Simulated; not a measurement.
# Gate voltage at the highest density: 1T-TiTe2 bilayer, AA

A layer charged from two gates alike needs a voltage that grows with the carrier density; the slope is e over the total capacitance.

**Method.** Plane waves with PAW datasets (the program's set soft_2), PBE-D3(BJ); isolated slab, charged sheets 4.5 Å from the outer atoms behind model barriers, atoms held, Fermi-Dirac smearing of 0.02585 eV. The voltage is that of the gates (their mean) against the layer's Fermi level, from the uncharged case, which has no gap over 0.05 eV.

```
  run  added electrons (10¹³ per cm²)  gate voltage (V)
run 1                            1.00              0.30
run 2                            3.00              0.89
run 3                           10.00                 ?
```

Q: Estimate the withheld value from the rows shown.

Two rows fix a line: slope = (0.89 − 0.30) / (3.00 − 1.00) = 0.2950, intercept 0.0050. The capacitance is 1.602/0.2950 = 5.43 µF/cm², against 3.94 µF/cm² for plates 4.5 Å apart in vacuum on both sides; it is the larger, as where the added charge has its centre outside the outer atoms (not examined here). At 10.00 it gives 0.2950 × 10.00 + 0.0050 = 2.95 V, beyond the rows fitted. Rounding of the rows alone allows about ±0.040 V there; two rows can't show whether the line holds.

The run itself gives 2.96 V: a miss of +0.01 V, or 0.3 % of the value. The line holds within the rounding of the rows.

Caveats: The gates are model sheets, not atoms, and low densities sample few k-points. Spin-orbit coupling is left out, which changes the bands of elements this heavy.

Wall times in the study that this comes from, which may hold more runs than are used here (PBE-D3(BJ), TiTe2, 6 atoms, cutoff 420 eV), all on 4 threads of Arm Neoverse V1, shared host:

| run | charge | k-mesh | wall time |
| --- | --- | --- | --- |
| cell relaxation | 0 | 12×12×1 | 84 s |
| SCF, bands and DOS | 0 | 42×42×1 | 4.3 min |
| SCF | -0.011758 | 42×42×1 | 4.1 min |
| SCF | +0.011758 | 42×42×1 | 4.1 min |
| SCF | -0.035272 | 42×42×1 | 4.1 min |
| SCF | +0.035272 | 42×42×1 | 4.2 min |
| SCF, bands and DOS | -0.11757 | 42×42×1 | 4.6 min |
| SCF, bands and DOS | +0.11757 | 42×42×1 | 4.9 min |

[Logs are printed without paths, hosts, clocks, repeated set-up lines and the standing remarks that a program may print on its own settings, such as how far it seeks lower states.]
